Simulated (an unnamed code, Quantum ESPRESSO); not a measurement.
# Thickness dependence of 1T-HfTe2, part 2 of 8

Aim: screening, gap and ionisation potential of 1T-HfTe2 against the number of layers.

Quantum ESPRESSO 7.5; plane-wave DFT, PBEsol, GBRV ultrasoft pseudopotentials; geometry by the unnamed code with PAW datasets.

So far: The structure; Relaxation with the unnamed code, 1 layer.

### Step 3. Ground state, 1 layer: no field

The zero-field run is the reference. tefield and dipfield are on already, so that all runs share k-points and boundary.

Level of this step: plane-wave DFT, PBEsol, GBRV ultrasoft pseudopotentials (Quantum ESPRESSO 7.5).

File n1.f0.in:

```
&control
  prefix = 'n1.f0'
  outdir = './out'
  pseudo_dir = './pseudo'
  calculation = 'scf'
  tprnfor = .true.
  tefield = .true.
  dipfield = .true.
/
&system
  ibrav = 0
  nat = 3
  ntyp = 2
  ecutwfc = 40
  ecutrho = 200
  occupations = 'smearing'
  smearing = 'fd'
  degauss = 0.004
  edir = 3
  emaxpos = 0.97
  eopreg = 0.04
  eamp = 0.0
  nbnd = 16
/
&electrons
  conv_thr = 1e-09
  mixing_beta = 0.4
  electron_maxstep = 120
  mixing_mode = 'plain'
/
ATOMIC_SPECIES
  Te  127.6000  te_pbesol_v1.uspp.F.UPF
  Hf  178.4900  hf_pbesol_v1.uspp.F.UPF
CELL_PARAMETERS angstrom
  3.97022476308655 0.00000000000000 0.00000000000000
  -1.98511238154328 3.43831550356701 0.00000000000000
  0.00000000000000 0.00000000000000 20.79314732990000
ATOMIC_POSITIONS crystal
  Te  0.666666666667 0.333333333333 0.414545625205
  Hf  -0.000000000000 0.000000000000 0.499999999034
  Te  0.333333333333 0.666666666667 0.585454375761
K_POINTS automatic
  6 6 1 0 0 0
```

The run is started by

```console
> OMP_NUM_THREADS=1 mpirun -n 4 pw.x -nk 2 -in n1.f0.in > n1.f0.out
```

The program printed:

```text
Program PWSCF v.7.5 starts
[citation notice left out]

     Parallel version (MPI & OpenMP), running on       4 processor cores
     Number of MPI processes:                 4
     Threads/MPI process:                     1

     MPI processes distributed on     1 nodes
[...]
Current dimensions of program PWSCF are:
     Max number of different atomic species (ntypx) = 10
     Max number of k-points (npk) =  40000
     Max angular momentum in pseudopotentials (lmaxx) =  4
     Presently no symmetry can be used with electric field

     K-points division:     npool     =       2
     R & G space division:  proc/nbgrp/npool/nimage =       2
     Subspace diagonalization in iterative solution of the eigenvalue problem:
     a serial algorithm will be used

     Parallelization info
     --------------------
     sticks:   dense  smooth     PW     G-vecs:    dense   smooth      PW
     Min         384     312     99                45710    32665    5975
     Max         385     313    100                45727    32666    5988
     Sum         769     625    199                91437    65331   11963

     Using Slab Decomposition

     bravais-lattice index     =            0
     lattice parameter (alat)  =       7.5026  a.u.
     unit-cell volume          =    1915.4801 (a.u.)^3
     number of atoms/cell      =            3
     number of atomic types    =            2
     number of electrons       =        24.00
     number of Kohn-Sham states=           16
     kinetic-energy cutoff     =      40.0000  Ry
     charge density cutoff     =     200.0000  Ry
     scf convergence threshold =      1.0E-09
     mixing beta               =       0.4000
     number of iterations used =            8  plain     mixing
     Exchange-correlation= SLA  PW   PSX  PSC
                           (   1   4  10   8   0   0   0)

     celldm(1)=   7.502637  celldm(2)=   0.000000  celldm(3)=   0.000000
     celldm(4)=   0.000000  celldm(5)=   0.000000  celldm(6)=   0.000000

     crystal axes: (cart. coord. in units of alat)
               a(1) = (   1.000000   0.000000   0.000000 )
               a(2) = (  -0.500000   0.866025   0.000000 )
               a(3) = (   0.000000   0.000000   5.237272 )

     reciprocal axes: (cart. coord. in units 2 pi/alat)
               b(1) = (  1.000000  0.577350 -0.000000 )
               b(2) = (  0.000000  1.154701  0.000000 )
               b(3) = (  0.000000 -0.000000  0.190939 )

     PseudoPot. # 1 for Te read from file:
     ./pseudo/te_pbesol_v1.uspp.F.UPF
     Pseudo is Ultrasoft + core correction, Zval =  6.0
     Generated by new atomic code, or converted to UPF format
     Using radial grid of  891 points,  5 beta functions with:
                l(1) =   0
                l(2) =   0
                l(3) =   1
                l(4) =   1
                l(5) =   2
     Q(r) pseudized with  6 coefficients,  rinner =    1.800   1.800   1.800
                                                       1.800   1.800

     PseudoPot. # 2 for Hf read from file:
     ./pseudo/hf_pbesol_v1.uspp.F.UPF
     Pseudo is Ultrasoft + core correction, Zval = 12.0
     Generated by new atomic code, or converted to UPF format
     Using radial grid of  921 points,  8 beta functions with:
                l(1) =   0
                l(2) =   0
                l(3) =   0
                l(4) =   1
                l(5) =   1
                l(6) =   2
                l(7) =   2
                l(8) =   3
     Q(r) pseudized with  6 coefficients,  rinner =    1.200   1.200   1.200
                                                       1.200   1.200   1.200
                                                       1.200

     atomic species   valence    mass     pseudopotential
     Te                6.00   127.60000     Te( 1.00)
     Hf               12.00   178.49000     Hf( 1.00)

     No symmetry found

   Cartesian axes

     site n.     atom                  positions (alat units)
         1        Te     tau(   1) = (   0.5000000   0.2886751   2.1710882  )
         2        Hf     tau(   2) = (   0.0000000   0.0000000   2.6186360  )
         3        Te     tau(   3) = (  -0.0000000   0.5773503   3.0661839  )

     number of k points=    20  Fermi-Dirac smearing, width (Ry)=  0.0040
                       cart. coord. in units 2pi/alat
        k(    1) = (   0.0000000   0.0000000   0.0000000), wk =   0.0555556
        k(    2) = (   0.0000000   0.1924501   0.0000000), wk =   0.1111111
        k(    3) = (   0.0000000   0.3849002   0.0000000), wk =   0.1111111
        k(    4) = (   0.0000000  -0.5773503   0.0000000), wk =   0.0555556
        k(    5) = (   0.1666667   0.0962250   0.0000000), wk =   0.1111111
        k(    6) = (   0.1666667   0.2886751   0.0000000), wk =   0.1111111
        k(    7) = (   0.1666667   0.4811252   0.0000000), wk =   0.1111111
        k(    8) = (   0.1666667  -0.4811252   0.0000000), wk =   0.1111111
        k(    9) = (   0.1666667  -0.2886751   0.0000000), wk =   0.1111111
        k(   10) = (   0.1666667  -0.0962250   0.0000000), wk =   0.1111111
[...]
k(   20) = (  -0.5000000  -0.8660254   0.0000000), wk =   0.0555556

     Dense  grid:    91437 G-vectors     FFT dimensions: (  36,  36, 180)

     Smooth grid:    65331 G-vectors     FFT dimensions: (  32,  32, 160)

     Check: negative core charge=   -0.000009

     Initial potential from superposition of free atoms

     starting charge      21.9996, renormalised to      24.0000

     negative rho (up, down):  1.156E-01 0.000E+00

     Adding external electric field

     Computed dipole along edir(3) :
        Dipole               -0.0000 Ry au,         -0.0000 Debye
        Dipole field         -0.0000 Ry au,

        Potential amp.        0.0000 Ry
        Total length         37.7216 bohr

     Starting wfcs are   21 randomized atomic wfcs

     Self-consistent Calculation

     iteration #  1     ecut=    40.00 Ry     beta= 0.40
     Davidson diagonalization with overlap
     ethr =  1.00E-02,  avg # of iterations =  3.0

     negative rho (up, down):  1.115E-01 0.000E+00

     Adding external electric field

     Computed dipole along edir(3) :
        Dipole                0.0007 Ry au,          0.0018 Debye
        Dipole field          0.0000 Ry au,

        Potential amp.       -0.0003 Ry
        Total length         37.7216 bohr

     total energy              =    -211.51372151 Ry
     estimated scf accuracy    <       1.14994454 Ry

     iteration #  2     ecut=    40.00 Ry     beta= 0.40
[...]
negative rho (up, down):  1.106E-01 0.000E+00

[...]
Dipole               -0.0024 Ry au,         -0.0062 Debye
[...]
total energy              =    -211.52534817 Ry
     estimated scf accuracy    <       0.15278215 Ry

     iteration #  3     ecut=    40.00 Ry     beta= 0.40
[...]
negative rho (up, down):  1.117E-01 0.000E+00

[...]
Dipole                0.0145 Ry au,          0.0369 Debye
[...]
total energy              =    -211.56932444 Ry
     estimated scf accuracy    <       0.01466609 Ry

     iteration #  4     ecut=    40.00 Ry     beta= 0.40
[...]
negative rho (up, down):  1.116E-01 0.000E+00

[...]
Dipole               -0.0024 Ry au,         -0.0062 Debye
[...]
total energy              =    -211.57300057 Ry
     estimated scf accuracy    <       0.00796816 Ry

     iteration #  5     ecut=    40.00 Ry     beta= 0.40
[...]
negative rho (up, down):  1.117E-01 0.000E+00

[...]
Dipole                0.0236 Ry au,          0.0599 Debye
[...]
total energy              =    -211.57177899 Ry
     estimated scf accuracy    <       0.00247534 Ry

     iteration #  6     ecut=    40.00 Ry     beta= 0.40
[...]
negative rho (up, down):  1.118E-01 0.000E+00

[...]
Dipole               -0.0033 Ry au,         -0.0083 Debye
[...]
total energy              =    -211.57301788 Ry
     estimated scf accuracy    <       0.00602098 Ry

     iteration #  7     ecut=    40.00 Ry     beta= 0.40
[...]
negative rho (up, down):  1.119E-01 0.000E+00

[...]
Dipole               -0.0014 Ry au,         -0.0035 Debye
[...]
total energy              =    -211.57239174 Ry
     estimated scf accuracy    <       0.00184437 Ry

     iteration #  8     ecut=    40.00 Ry     beta= 0.40
[...]
negative rho (up, down):  1.118E-01 0.000E+00

[...]
Dipole               -0.0005 Ry au,         -0.0012 Debye
[...]
total energy              =    -211.57288379 Ry
     estimated scf accuracy    <       0.00022533 Ry

     iteration #  9     ecut=    40.00 Ry     beta= 0.40
[...]
negative rho (up, down):  1.118E-01 0.000E+00

[...]
Dipole               -0.0002 Ry au,         -0.0005 Debye
[...]
total energy              =    -211.57291176 Ry
     estimated scf accuracy    <       0.00001113 Ry

     iteration # 10     ecut=    40.00 Ry     beta= 0.40
[...]
negative rho (up, down):  1.118E-01 0.000E+00

[...]
Dipole                0.0001 Ry au,          0.0003 Debye
[...]
total energy              =    -211.57291586 Ry
     estimated scf accuracy    <       0.00000020 Ry

     iteration # 11     ecut=    40.00 Ry     beta= 0.40
[...]
negative rho (up, down):  1.118E-01 0.000E+00

[...]
Dipole               -0.0000 Ry au,         -0.0001 Debye
[...]
total energy              =    -211.57291601 Ry
     estimated scf accuracy    <       0.00000049 Ry

     iteration # 12     ecut=    40.00 Ry     beta= 0.40
[...]
negative rho (up, down):  1.118E-01 0.000E+00

[...]
Dipole               -0.0000 Ry au,         -0.0000 Debye
[...]
total energy              =    -211.57291604 Ry
     estimated scf accuracy    <       0.00000004 Ry

     iteration # 13     ecut=    40.00 Ry     beta= 0.40
[...]
negative rho (up, down):  1.118E-01 0.000E+00

[...]
Dipole                0.0000 Ry au,          0.0000 Debye
[...]
End of self-consistent calculation

          k = 0.0000 0.0000 0.0000 (  8185 PWs)   bands (ev):

   -63.7235 -32.3051 -32.3039 -32.3039 -12.7218 -11.7540  -5.2561  -2.7953
    -2.7953  -2.2103  -0.4447  -0.4447   0.1512   0.1512   0.2037   2.7504

          k = 0.0000 0.1925 0.0000 (  8223 PWs)   bands (ev):

   -63.7231 -32.3207 -32.3080 -32.3015 -12.4511 -11.6573  -4.9415  -3.6185
    -2.7338  -2.4030  -1.7910  -1.2868  -0.0963   0.9747   0.9795   2.3740

          k = 0.0000 0.3849 0.0000 (  8183 PWs)   bands (ev):

   -63.7224 -32.3536 -32.3157 -32.2946 -11.8139 -11.4355  -4.9723  -4.2657
    -3.7116  -2.8065  -2.2445  -1.7796  -0.6375   1.4772   1.5620   2.9557

          k = 0.0000-0.5774 0.0000 (  8170 PWs)   bands (ev):

   -63.7220 -32.3698 -32.3196 -32.2912 -11.4738 -11.2445  -5.7748  -4.4503
    -3.3503  -2.9444  -2.6171  -1.8298  -0.7955   1.6799   1.7103   2.6512

          k = 0.1667 0.0962 0.0000 (  8223 PWs)   bands (ev):

   -63.7231 -32.3207 -32.3080 -32.3015 -12.4511 -11.6573  -4.9415  -3.6185
    -2.7338  -2.4030  -1.7910  -1.2868  -0.0963   0.9747   0.9795   2.3739

          k = 0.1667 0.2887 0.0000 (  8199 PWs)   bands (ev):

   -63.7226 -32.3422 -32.3170 -32.2964 -11.9866 -11.5006  -4.5603  -4.1518
    -3.6181  -2.8445  -2.5056  -1.8740   0.2492   0.7178   1.6798   2.3325

[...]
the Fermi energy is    -0.7861 ev

!    total energy              =    -211.57291605 Ry
     estimated scf accuracy    <          4.6E-10 Ry
     smearing contrib. (-TS)   =      -0.00077445 Ry
     internal energy E=F+TS    =    -211.57214160 Ry

     The total energy is F=E-TS. E is the sum of the following terms:
     one-electron contribution =    -605.12525507 Ry
     hartree contribution      =     302.37637974 Ry
     xc contribution           =    -103.91399735 Ry
     ewald contribution        =     195.09073107 Ry
     electric field correction =       0.00000000 Ry

     convergence has been achieved in  13 iterations

     negative rho (up, down):  1.118E-01 0.000E+00

     Forces acting on atoms (cartesian axes, Ry/au):

     atom    1 type  1   force =     0.00000018    0.00000015    0.01276330
     atom    2 type  2   force =    -0.00000021   -0.00000026    0.00000198
     atom    3 type  1   force =     0.00000003    0.00000011   -0.01276527

     Total force =     0.018051     Total SCF correction =     0.000041

[...]
=------------------------------------------------------------------------------=
   JOB DONE.
=------------------------------------------------------------------------------=
```

Numbers from this step:

| Quantity | Value |
| --- | --- |
| free energy | -2878.5962 eV |
| energy at zero smearing | -2878.5909 eV |
| Fermi energy | -0.7861 eV |
| dipole along the normal | 0 e·Å |
| valence top, on the run's zero | -0.4447 eV |
| conduction bottom, on the run's zero | -0.7955 eV |

By band count these two levels touch or overlap: there is no gap, and they are no band edges.

The run needed 13 iterations to bring the estimated error under 1e-09 Ry; the largest force on any atom, held or free, is 0.33 eV/Å.

### Step 4. Potential by pp.x, 1 layer

plot_num = 11 writes the bare and Hartree potential. It leaves out exchange and correlation, which fade slowly, so it flattens close to the surface.

File n1.f0.pot.in:

```
&inputpp
  prefix = 'n1.f0'
  outdir = './out'
  filplot = 'n1.f0.pot.dat'
  plot_num = 11
/
```

The run is started by

```console
> OMP_NUM_THREADS=1 mpirun -n 4 pp.x -in n1.f0.pot.in > n1.f0.pot.out
```

The program printed:

```text
[banner, memory and clock lines left out]
Program POST-PROC v.7.5 starts

          URL

     ./out/n1.f0.save/

     IMPORTANT: XC functional enforced from input :
     Exchange-correlation= PBESOL
                           (   1   4  10   8   0   0   0)
     Any further DFT definition will be discarded
     Please, verify this is what you really want

     Check: negative core charge=   -0.000009

     negative rho (up, down):  1.118E-01 0.000E+00

     Adding external electric field

     Computed dipole along edir(3) :
        Dipole                0.0000 Ry au,          0.0000 Debye
        Dipole field          0.0000 Ry au,

        Potential amp.       -0.0000 Ry
        Total length         37.7216 bohr

     Calling punch_plot, plot_num =  11

     Adding external electric field

     Computed dipole along edir(3) :
        Dipole                0.0000 Ry au,          0.0000 Debye
        Dipole field          0.0000 Ry au,

        Potential amp.       -0.0000 Ry
        Total length         37.7216 bohr

     Writing data to file  n1.f0.pot.dat
     Message from routine chdens:
     namelist plot not found or invalid, exiting
```

Read from the output:

| Quantity | Value |
| --- | --- |
| work function of the upper face | 4.818 eV |
| slope of the potential above | 7.40e-5 eV/Å |
| upper vacuum line continued to the top atoms, over the Fermi level | 4.818 eV |
| work function of the lower face | 4.818 eV |
| slope of the potential below | -5.71e-5 eV/Å |
| lower vacuum line continued to the bottom atoms, over the Fermi level | 4.818 eV |

Electrostatic potential energy of an electron, with the sawtooth; zero at the Fermi level. Table of potential energy, planar mean by z:

z (Å), potential energy, planar mean (eV) and a bar from the least value:
```
      0.0        4.8 #############
      0.5        4.8 #############
      1.0        4.8 #############
      1.5        4.8 #############
      2.0        4.8 #############
      2.5        4.8 #############
      3.0        4.8 #############
      3.5        4.8 #############
      4.0        4.8 #############
      4.5        4.8 #############
      5.0        4.8 #############
      5.5        4.8 #############
      6.0        4.8 #############
      6.5        4.7 #############
      7.0        4.3 ############
      7.5        2.6 ##########
      8.0        6.1 ##############
      8.5       17.6 ##############################
      9.0       11.6 ######################
      9.5       -2.6 ###
     10.0       -4.5 
     10.5       -4.3 
     11.0       -4.2 
     11.5        2.1 #########
     12.0       16.6 #############################
     12.5       14.1 #########################
     13.0        2.4 #########
     13.5        3.6 ###########
     14.0        4.5 ############
     14.5        4.7 #############
     15.0        4.8 #############
     15.5        4.8 #############
     16.0        4.8 #############
     16.5        4.8 #############
     17.0        4.8 #############
     17.5        4.8 #############
     18.0        4.8 #############
     18.5        4.8 #############
     19.0        4.8 #############
     19.5        4.8 #############
     20.0        4.8 #############
     20.5        4.8 #############
```

### Step 5. Self-consistent run, 1 layer: field 0.1 V/Å

eamp is the field in Hartree atomic units (1 a.u. = 51.42 V/Å). With dipfield on, it is the field in the vacuum beside an isolated sheet. The run starts from the density of the one before.

n1.f1.in is the input of step 3 with these lines changed:

```diff
@@ -1,3 +1,3 @@
 &control
-  prefix = 'n1.f0'
+  prefix = 'n1.f1'
   outdir = './out'
@@ -21,3 +21,3 @@
   eopreg = 0.04
-  eamp = 0.0
+  eamp = 0.00194469
   nbnd = 16
@@ -29,2 +29,3 @@
   mixing_mode = 'plain'
+  startingpot = 'file'
 /
```

The run is started by

```console
> cp -r out/n1.f0.save out/n1.f1.save
> OMP_NUM_THREADS=1 mpirun -n 4 pw.x -nk 2 -in n1.f1.in > n1.f1.out
```

The program printed:

```text
[banner, memory and clock lines left out]
Program PWSCF v.7.5 starts
[...]
number of electrons       =        24.00
     number of Kohn-Sham states=           16
     kinetic-energy cutoff     =      40.0000  Ry
     charge density cutoff     =     200.0000  Ry
[...]
number of k points=    20  Fermi-Dirac smearing, width (Ry)=  0.0040
[...]
Dense  grid:    91437 G-vectors     FFT dimensions: (  36,  36, 180)
[...]
The initial density is read from file :
[...]
negative rho (up, down):  1.118E-01 0.000E+00
[...]
Starting wfcs are   21 randomized atomic wfcs
[...]
negative rho (up, down):  1.118E-01 0.000E+00
[...]
estimated scf accuracy    <       0.01482710 Ry
[...]
negative rho (up, down):  1.118E-01 0.000E+00
[...]
estimated scf accuracy    <       0.14772409 Ry
[...]
negative rho (up, down):  1.118E-01 0.000E+00
[...]
estimated scf accuracy    <       0.00031633 Ry
[...]
negative rho (up, down):  1.118E-01 0.000E+00
[...]
estimated scf accuracy    <       0.00001637 Ry
[...]
negative rho (up, down):  1.118E-01 0.000E+00
[...]
estimated scf accuracy    <       0.00000128 Ry
[...]
negative rho (up, down):  1.118E-01 0.000E+00
[...]
estimated scf accuracy    <       0.00000109 Ry
[...]
negative rho (up, down):  1.118E-01 0.000E+00
[...]
estimated scf accuracy    <       0.00000003 Ry
[...]
negative rho (up, down):  1.118E-01 0.000E+00
[...]
estimated scf accuracy    <       0.00000003 Ry
[...]
negative rho (up, down):  1.118E-01 0.000E+00
[...]
Computed dipole along edir(3) :
        Dipole                0.0866 Ry au,          0.2202 Debye
        Dipole field          0.0006 Ry au,
        E field amplitude [Ha a.u.]:  1.9447E-03
        Potential amp.        0.1038 Ry
        Total length         37.7216 bohr
[...]
the Fermi energy is    -0.7720 ev
!    total energy              =    -211.57308451 Ry
     estimated scf accuracy    <          2.7E-10 Ry
     smearing contrib. (-TS)   =      -0.00077453 Ry
     internal energy E=F+TS    =    -211.57230998 Ry
[...]
one-electron contribution =    -605.12472895 Ry
     hartree contribution      =     302.37593960 Ry
     xc contribution           =    -103.91396396 Ry
     ewald contribution        =     195.09073107 Ry
     electric field correction =      -0.00028774 Ry
     convergence has been achieved in   9 iterations
     negative rho (up, down):  1.118E-01 0.000E+00
[...]
Total force =     0.018067     Total SCF correction =     0.000029
[...]
```

Read from the output:

```
free energy                          : -2878.5985 eV
energy at zero smearing              : -2878.5932 eV
Fermi energy                         : -0.772 eV
dipole along the normal              : 0.04584 e·Å
valence top, on the run's zero       : -0.4306 eV
conduction bottom, on the run's zero : -0.7814 eV
```

By band count these two levels touch or overlap: there is no gap, and they are no band edges.

[end of part 2 of 8]

[Logs are printed without paths, hosts, clocks, repeated set-up lines and the standing remarks that a program may print on its own settings, such as how far it seeks lower states.]

[Hosts, paths, dates, database ids (printed as entryN), source tags and the programs' standing remarks are cut or masked in the printed files.]

[Maps of the electrostatic potential energy from the unnamed code leave out the sawtooth potential of an applied field or a dipole correction, so their vacuum need not be flat; planar profiles and work functions include it.]
